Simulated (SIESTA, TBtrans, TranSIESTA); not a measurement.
# Transport through Pd chain with one bond drawn out by 0.3 Å, first of a series, part 2 of 2

How does the conductance change along a series of junctions, the first being Pd chain with one bond drawn out by 0.3 Å? The current runs along the third cell vector; the first and last atoms are layers of the leads.

SIESTA 5.4.2, TranSIESTA 5.4.2 and TBtrans 5.4.2; PBEsol, numerical atomic orbitals (DZP), PseudoDojo norm-conserving files converted to PSML; Green functions with half-infinite leads (the session's first sound run).

So far, conductance (G₀): step 4 (transmission at zero bias, case stretch 0.3 Å) 3.65; step 8 (another cell, case stretch 0.7 Å) 2.43.

In doubt: a PseudoDojo file used here is known to give poor structures and forces (steps 4, 8, 11, 12, 13, 14, 15, 16), which bears on pressures, cells, forces and phonons.

**11. T(E) at 0 V, case stretch 1.2 Å**

Changed here: stretch 1.2 Å. The self-consistent run for this step, of the same form as before, is left out; it ended after 34 cycles with 0.013 electron out of balance.

Contents of TBT.fdf:

```
TS.Voltage 0 eV
%block TBT.k
  1 0 0 0.0
  0 1 0 0.0
  0 0 1 0.0
%endblock TBT.k
%block TBT.Contour.line
  from -2.0125 eV to 2.0125 eV
  delta 0.025 eV
  method mid-rule
%endblock TBT.Contour.line
TBT.T.Bulk true
TBT.DOS.Gf true
TBT.T.Eig 3
TBT.Elecs.Eta 0.0001 eV
TBT.DOS.A true
TBT.Current.Orb true
%include DEV.fdf
```

Launch:

```sh
$ OMP_NUM_THREADS=1 mpirun -n 4 tbtrans TBT.fdf > s2.tbt0.out
```

It took 1.7 s on 4 MPI ranks of Arm Neoverse V1, shared host; peak memory 0.2 GiB.

The conductance is 1.04 G0, 0.28 times that of the case stretch 0.3 Å. The largest eigenchannels at the Fermi level pass 0.63, 0.19 and 0.19.

**12. Self-consistent junction under bias, case stretch 1.2 Å, bias 0.5 V**

This step: PBEsol, numerical atomic orbitals (DZP), PseudoDojo norm-conserving files converted to PSML; open system by non-equilibrium Green functions (TranSIESTA 5.4.2).

Contents of DEV.fdf:

```
SystemLabel DEV
NumberOfAtoms 10
NumberOfSpecies 1
%block ChemicalSpeciesLabel
  1 46 Pd
%endblock ChemicalSpeciesLabel
LatticeConstant 1.0 Ang
%block LatticeVectors
  9.000000 0.000000 0.000000
  0.000000 9.000000 0.000000
  0.000000 0.000000 26.200000
%endblock LatticeVectors
AtomicCoordinatesFormat Ang
%block AtomicCoordinatesAndAtomicSpecies
  4.500000 4.500000 1.250000 1
  4.500000 4.500000 3.750000 1
  4.500000 4.500000 6.250000 1
  4.500000 4.500000 8.750000 1
  4.500000 4.500000 11.250000 1
  4.500000 4.500000 14.950000 1
  4.500000 4.500000 17.450000 1
  4.500000 4.500000 19.950000 1
  4.500000 4.500000 22.450000 1
  4.500000 4.500000 24.950000 1
%endblock AtomicCoordinatesAndAtomicSpecies
XC.Functional GGA
XC.Authors PBEsol
PAO.BasisSize DZP
PAO.EnergyShift 0.01 Ry
PAO.SplitNorm 0.15
Mesh.Cutoff 300 Ry
ElectronicTemperature 300 K
Spin non-polarized
MaxSCFIterations 120
SCF.MustConverge true
SCF.DM.Tolerance 0.002
SCF.H.Tolerance 0.03 eV
TS.SCF.DM.Tolerance 0.0001
TS.SCF.H.Tolerance 3.675e-04 Ry
SCF.Mixer.Method Pulay
SCF.Mixer.Weight 0.1
SCF.Mixer.History 4
WriteMullikenPop 1
%block kgrid.MonkhorstPack
  1 0 0 0.0
  0 1 0 0.0
  0 0 6 0.0
%endblock kgrid.MonkhorstPack
%block TS.Elecs
  Left
  Right
%endblock TS.Elecs
%block TS.Elec.Left
  HS ELEC.TSHS
  DM-init bulk
  chemical-potential Left
  semi-inf-direction -A3
  electrode-position 1
  bulk true
  Eta 0.0001 eV
  Out-of-core true
  tbt.Out-of-core false
%endblock TS.Elec.Left
%block TS.Elec.Right
  HS ELEC.TSHS
  DM-init bulk
  chemical-potential Right
  semi-inf-direction +A3
  electrode-position end -1
  bulk true
  Eta 0.0001 eV
  Out-of-core true
  tbt.Out-of-core false
%endblock TS.Elec.Right
%block TS.ChemPots
  Left
  Right
%endblock TS.ChemPots
%block TS.ChemPot.Left
  mu V/2
  contour.eq
    begin
      C-Left
      T-Left
    end
%endblock TS.ChemPot.Left
%block TS.Contour.C-Left
  part circle
  from -110.0 eV + V/2 to -10 kT + V/2
  points 40
  method g-legendre
%endblock TS.Contour.C-Left
%block TS.Contour.T-Left
  part tail
  from prev to inf
  points 10
  method g-fermi
%endblock TS.Contour.T-Left
%block TS.ChemPot.Right
  mu -V/2
  contour.eq
    begin
      C-Right
      T-Right
    end
%endblock TS.ChemPot.Right
%block TS.Contour.C-Right
  part circle
  from -110.0 eV - V/2 to -10 kT - V/2
  points 40
  method g-legendre
%endblock TS.Contour.C-Right
%block TS.Contour.T-Right
  part tail
  from prev to inf
  points 10
  method g-fermi
%endblock TS.Contour.T-Right
TS.Elecs.Neglect.Principal true
TS.Contours.Eq.Pole 2.5 eV
%block TS.Contours.nEq
  neq
%endblock TS.Contours.nEq
%block TS.Contour.nEq.neq
  part line
  from -|V|/2 - 5 kT to |V|/2 + 5 kT
  delta 0.02 eV
  method mid-rule
%endblock TS.Contour.nEq.neq
SaveElectrostaticPotential true
DM.UseSaveDM true
SolutionMethod transiesta
TS.Voltage 0.5 eV
TS.SCF.dQ.Converge false
TS.Contours.nEq.Eta 0.005 eV
```

Launch:

```sh
$ OMP_NUM_THREADS=1 mpirun -n 4 siesta DEV.fdf > s2.scf0.5.out
```

It took 20 s on 4 MPI ranks; peak memory 0.98 GiB.

The open region is not held to a fixed charge; it ends 0.018 electron under neutrality, which is small.

**13. Transmission and current under bias, case stretch 1.2 Å, bias 0.5 V**

This step: PBEsol, numerical atomic orbitals (DZP), PseudoDojo norm-conserving files converted to PSML; open system by non-equilibrium Green functions (TBtrans 5.4.2).

TBT.fdf: that of step 11 with these lines changed.

```diff
@@ -1,2 +1,2 @@
-TS.Voltage 0 eV
+TS.Voltage 0.5 eV
 %block TBT.k
```

Launch:

```sh
$ OMP_NUM_THREADS=1 mpirun -n 4 tbtrans TBT.fdf > s2.tbt0.5.out
```

The job ended after 1.7 s (4 MPI ranks; peak memory 0.2 GiB).

The current is 24.0 μA for both spins, so I/V is 0.620 G0. TBtrans prints one spin, half of that.

**14. T(E) at 0 V, case stretch 1.8 Å**

Changed here: stretch 1.8 Å. The self-consistent run for this step, of the same form as before, is left out; it ended after 32 cycles with 0.014 electron out of balance.

TBT.fdf: that of step 13 with these lines changed.

```diff
@@ -1,2 +1,2 @@
-TS.Voltage 0.5 eV
+TS.Voltage 0 eV
 %block TBT.k
```

Launch:

```sh
$ OMP_NUM_THREADS=1 mpirun -n 4 tbtrans TBT.fdf > s3.tbt0.out
```

The job ended after 1.7 s (4 MPI ranks; peak memory 0.2 GiB).

The conductance is 0.329 G0, 0.090 times that of the case stretch 0.3 Å. The largest eigenchannels at the Fermi level pass 0.29, 0.023 and 0.023.

**15. Self-consistent junction under bias, case stretch 1.8 Å, bias 0.5 V**

This step: PBEsol, numerical atomic orbitals (DZP), PseudoDojo norm-conserving files converted to PSML; open system by non-equilibrium Green functions (TranSIESTA 5.4.2).

DEV.fdf: that of step 12 with these lines changed.

```diff
@@ -10,3 +10,3 @@
   0.000000 9.000000 0.000000
-  0.000000 0.000000 26.200000
+  0.000000 0.000000 26.800000
 %endblock LatticeVectors
@@ -19,7 +19,7 @@
   4.500000 4.500000 11.250000 1
-  4.500000 4.500000 14.950000 1
-  4.500000 4.500000 17.450000 1
-  4.500000 4.500000 19.950000 1
-  4.500000 4.500000 22.450000 1
-  4.500000 4.500000 24.950000 1
+  4.500000 4.500000 15.550000 1
+  4.500000 4.500000 18.050000 1
+  4.500000 4.500000 20.550000 1
+  4.500000 4.500000 23.050000 1
+  4.500000 4.500000 25.550000 1
 %endblock AtomicCoordinatesAndAtomicSpecies
```

Launch:

```sh
$ OMP_NUM_THREADS=1 mpirun -n 4 siesta DEV.fdf > s3.scf0.5.out
```

The job ended after 25 s (4 MPI ranks; peak memory 0.98 GiB).

The open region is not held to a fixed charge; it ends 0.015 electron under neutrality, which is small.

**16. Transmission and current under bias, case stretch 1.8 Å, bias 0.5 V**

This step: PBEsol, numerical atomic orbitals (DZP), PseudoDojo norm-conserving files converted to PSML; open system by non-equilibrium Green functions (TBtrans 5.4.2).

TBT.fdf: that of step 14 with these lines changed.

```diff
@@ -1,2 +1,2 @@
-TS.Voltage 0 eV
+TS.Voltage 0.5 eV
 %block TBT.k
```

Launch:

```sh
$ OMP_NUM_THREADS=1 mpirun -n 4 tbtrans TBT.fdf > s3.tbt0.5.out
```

The job ended after 1.8 s (4 MPI ranks; peak memory 0.21 GiB).

The current is 8.83 μA for both spins, so I/V is 0.228 G0. TBtrans prints one spin, half of that. By hand: Landauer's sum over the window from -0.25 to 0.25 eV: T at five even points is 0.194, 0.239, 0.210, 0.246, 0.278, Simpson's rule gives a mean of 0.236, and I ≈ 77.48 µS × 0.236 × 0.5 V = 9.14 μA, with sharp Fermi edges.

**17. T(E) at 0 V, case stretch 2.5 Å**

Changed here: stretch 2.5 Å. The self-consistent run for this step, of the same form as before, is left out; it ended after 34 cycles with 0.016 electron out of balance.

TBT.fdf: that of step 16 with these lines changed.

```diff
@@ -1,2 +1,2 @@
-TS.Voltage 0.5 eV
+TS.Voltage 0 eV
 %block TBT.k
```

Launch:

```sh
$ OMP_NUM_THREADS=1 mpirun -n 4 tbtrans TBT.fdf > s4.tbt0.out
```

The job ended after 1.7 s (4 MPI ranks; peak memory 0.21 GiB).

The conductance is 0.0844 G0, 0.023 times that of the case stretch 0.3 Å. The largest eigenchannels at the Fermi level pass 0.079, 0.0035 and 0.0014. The thermopower is negative, since T(E) rises through the Fermi level.

**18. The open system under bias, case stretch 2.5 Å, bias 0.5 V**

This step: PBEsol, numerical atomic orbitals (DZP), PseudoDojo norm-conserving files converted to PSML; open system by non-equilibrium Green functions (TranSIESTA 5.4.2).

DEV.fdf: that of step 15 with these lines changed.

```diff
@@ -10,3 +10,3 @@
   0.000000 9.000000 0.000000
-  0.000000 0.000000 26.800000
+  0.000000 0.000000 27.500000
 %endblock LatticeVectors
@@ -19,7 +19,7 @@
   4.500000 4.500000 11.250000 1
-  4.500000 4.500000 15.550000 1
-  4.500000 4.500000 18.050000 1
-  4.500000 4.500000 20.550000 1
-  4.500000 4.500000 23.050000 1
-  4.500000 4.500000 25.550000 1
+  4.500000 4.500000 16.250000 1
+  4.500000 4.500000 18.750000 1
+  4.500000 4.500000 21.250000 1
+  4.500000 4.500000 23.750000 1
+  4.500000 4.500000 26.250000 1
 %endblock AtomicCoordinatesAndAtomicSpecies
```

Launch:

```sh
$ OMP_NUM_THREADS=1 mpirun -n 4 siesta DEV.fdf > s4.scf0.5.out
```

It took 20 s on 4 MPI ranks; peak memory 0.97 GiB.

The open region is not held to a fixed charge; it ends 0.017 electron under neutrality, which is small.

**19. Transmission and current under bias, case stretch 2.5 Å, bias 0.5 V**

This step: PBEsol, numerical atomic orbitals (DZP), PseudoDojo norm-conserving files converted to PSML; open system by non-equilibrium Green functions (TBtrans 5.4.2).

TBT.fdf: that of step 17 with these lines changed.

```diff
@@ -1,2 +1,2 @@
-TS.Voltage 0 eV
+TS.Voltage 0.5 eV
 %block TBT.k
```

Launch:

```sh
$ OMP_NUM_THREADS=1 mpirun -n 4 tbtrans TBT.fdf > s4.tbt0.5.out
```

Elapsed: 1.8 s, on 4 MPI ranks; peak memory 0.21 GiB.

The current is 2.38 μA for both spins, so I/V is 0.0615 G0. TBtrans prints one spin, half of that. By hand: Landauer's sum over the window from -0.25 to 0.25 eV: T at five even points is 0.0365, 0.0547, 0.0595, 0.0732, 0.0867, Simpson's rule gives a mean of 0.0628, and I ≈ 77.48 µS × 0.0628 × 0.5 V = 2.43 μA, with sharp Fermi edges.

**20. T(E) at 0 V, box 9 × 9 × 28.2 Å, case stretch 3.2 Å**

Changed here: stretch 3.2 Å. The self-consistent run for this step, of the same form as before, is left out; it ended after 36 cycles with 0.018 electron out of balance.

TBT.fdf: that of step 19 with these lines changed.

```diff
@@ -1,2 +1,2 @@
-TS.Voltage 0.5 eV
+TS.Voltage 0 eV
 %block TBT.k
```

Launch:

```sh
$ OMP_NUM_THREADS=1 mpirun -n 4 tbtrans TBT.fdf > s5.tbt0.out
```

Elapsed: 1.7 s, on 4 MPI ranks; peak memory 0.22 GiB.

The conductance is 0.0177 G0, 0.0049 times that of the case stretch 0.3 Å. At the Fermi level one eigenchannel carries it, with T = 0.018. The thermopower is negative, since T(E) rises through the Fermi level.

**21. The series together**

The runs compared:

```tsv
case	conductance (G₀)	thermopower (μV/K)
stretch 0.3 Å	3.649	1.542
stretch 0.7 Å	2.425	-0.6142
stretch 1.2 Å	1.036	-4.031
stretch 1.8 Å	0.3293	-8.052
stretch 2.5 Å	0.08437	-11.58
stretch 3.2 Å	0.01771	-12.82
```

The runs together. Table of transmission by energy, zero at the Fermi level:

```tsv
energy (eV)	stretch 0.3 Å	stretch 0.7 Å	stretch 1.2 Å	stretch 1.8 Å	stretch 2.5 Å	stretch 3.2 Å
-2.0000	1.52	0.404	0.0892	0.0151	0.00125	1.1e-4
-1.7500	1.84	0.511	0.111	0.0187	0.00163	1.5e-4
-1.5000	2.07	0.635	0.138	0.0225	0.00199	2.0e-4
-1.2500	2.25	0.768	0.168	0.0266	0.00230	2.3e-4
-1.0000	2.39	0.915	0.204	0.0308	0.00248	2.6e-4
-0.7500	2.71	1.09	0.248	0.0350	0.00248	2.5e-4
-0.5000	3.83	1.50	0.410	0.0784	0.0121	0.00157
-0.4000	4.82	1.69	0.530	0.124	0.0245	0.00406
-0.2500	3.47	1.99	0.722	0.200	0.0460	0.00904
0.0000	3.67	2.46	1.05	0.333	0.0848	0.0178
0.0500	3.69	2.51	1.10	0.356	0.0928	0.0193
0.0750	3.69	2.50	1.10	0.363	0.0964	0.0201
0.2500	0.954	0.793	0.520	0.222	0.0698	0.0225
0.5000	0.971	0.855	0.608	0.282	0.0903	0.0276
0.7500	0.980	0.891	0.668	0.335	0.111	0.0328
1.0000	0.986	0.916	0.718	0.387	0.134	0.0388
1.2500	0.990	0.935	0.762	0.440	0.161	0.0461
1.5000	0.993	0.950	0.801	0.496	0.192	0.0552
1.7500	0.995	0.963	0.838	0.553	0.228	0.0666
2.0000	0.997	0.973	0.872	0.612	0.270	0.0806
```

**22. The open system under bias, box 9 × 9 × 28.2 Å, case stretch 3.2 Å, bias 0.5 V**

This step: PBEsol, numerical atomic orbitals (DZP), PseudoDojo norm-conserving files converted to PSML; open system by non-equilibrium Green functions (TranSIESTA 5.4.2).

DEV.fdf: that of step 18 with these lines changed.

```diff
@@ -10,3 +10,3 @@
   0.000000 9.000000 0.000000
-  0.000000 0.000000 27.500000
+  0.000000 0.000000 28.200000
 %endblock LatticeVectors
@@ -19,7 +19,7 @@
   4.500000 4.500000 11.250000 1
-  4.500000 4.500000 16.250000 1
-  4.500000 4.500000 18.750000 1
-  4.500000 4.500000 21.250000 1
-  4.500000 4.500000 23.750000 1
-  4.500000 4.500000 26.250000 1
+  4.500000 4.500000 16.950000 1
+  4.500000 4.500000 19.450000 1
+  4.500000 4.500000 21.950000 1
+  4.500000 4.500000 24.450000 1
+  4.500000 4.500000 26.950000 1
 %endblock AtomicCoordinatesAndAtomicSpecies
```

Launch:

```sh
$ OMP_NUM_THREADS=1 mpirun -n 4 siesta DEV.fdf > s5.scf0.5.out
```

Wall time 30 s (4 MPI ranks); peak memory 1 GiB.

The open region is not held to a fixed charge; it ends 0.018 electron under neutrality, which is small.

**23. Transmission and current under bias, box 9 × 9 × 28.2 Å, case stretch 3.2 Å, bias 0.5 V**

This step: PBEsol, numerical atomic orbitals (DZP), PseudoDojo norm-conserving files converted to PSML; open system by non-equilibrium Green functions (TBtrans 5.4.2).

TBT.fdf: that of step 20 with these lines changed.

```diff
@@ -1,2 +1,2 @@
-TS.Voltage 0 eV
+TS.Voltage 0.5 eV
 %block TBT.k
```

Launch:

```sh
$ OMP_NUM_THREADS=1 mpirun -n 4 tbtrans TBT.fdf > s5.tbt0.5.out
```

The job ended after 1.8 s (4 MPI ranks; peak memory 0.22 GiB).

The current is 0.563 μA for both spins, so I/V is 0.0145 G0. TBtrans prints one spin, half of that. By hand: Landauer's sum over the window from -0.25 to 0.25 eV: T at five even points is 0.00567, 0.0106, 0.0148, 0.0189, 0.0224, Simpson's rule gives a mean of 0.0146, and I ≈ 77.48 µS × 0.0146 × 0.5 V = 0.566 μA, with sharp Fermi edges.

**24. Trend over the series**

This step: conductance over a series of junctions (SIESTA post-processed).

The members are gathered to read the trend.

Conductance against stretch:

```tsv
stretch (Å)	conductance (G0 = 2e²/h, a cell)
0.30	3.65
0.70	2.43
1.20	1.04
1.80	0.329
2.50	0.0844
3.20	0.0177
```

Thermopower against stretch:

```tsv
stretch (Å)	thermopower (μV/K)
0.30	1.54
0.70	-0.614
1.20	-4.03
1.80	-8.05
2.50	-11.6
3.20	-12.8
```

**25. Summary of results**

| Quantity | Value |
| --- | --- |
| conductance, stretch 0.3 Å | 3.65 G₀ |
| conductance, stretch 3.2 Å | 0.0177 G₀ |

**Reading.** The conductance goes from 3.65 to 0.0177 G0 as the stretch goes from 0.3 to 3.2 Å, falling at every step. In the case stretch 0.3 Å the junction passes 92 % of what the lead's channels allow, close to ballistic. Under bias the potential overshoots the leads' levels inside the junction. The geometry stands as built, unrelaxed; at zero bias the first case bears forces up to 0.69 eV/Å on atoms away from the electrode layers. No spin polarisation was allowed, although thin structures of Pd can carry moments. The leads are evenly spaced chains of single atoms, an idealisation: real ones can dimerise or buckle, and some carry moments. Of the session's 33 records, 11 are not shown: repeated electrode runs and relaxations, cycles of the same form as earlier ones, some side tests of settings, or summaries that rest on unsound runs.

[Logs are printed without paths, hosts, clocks, repeated set-up lines and the standing remarks that a program may print on its own settings, such as how far it seeks lower states.]

[Hosts, paths, dates, database ids (printed as entryN), source tags and the programs' standing remarks are cut or masked in the printed files.]
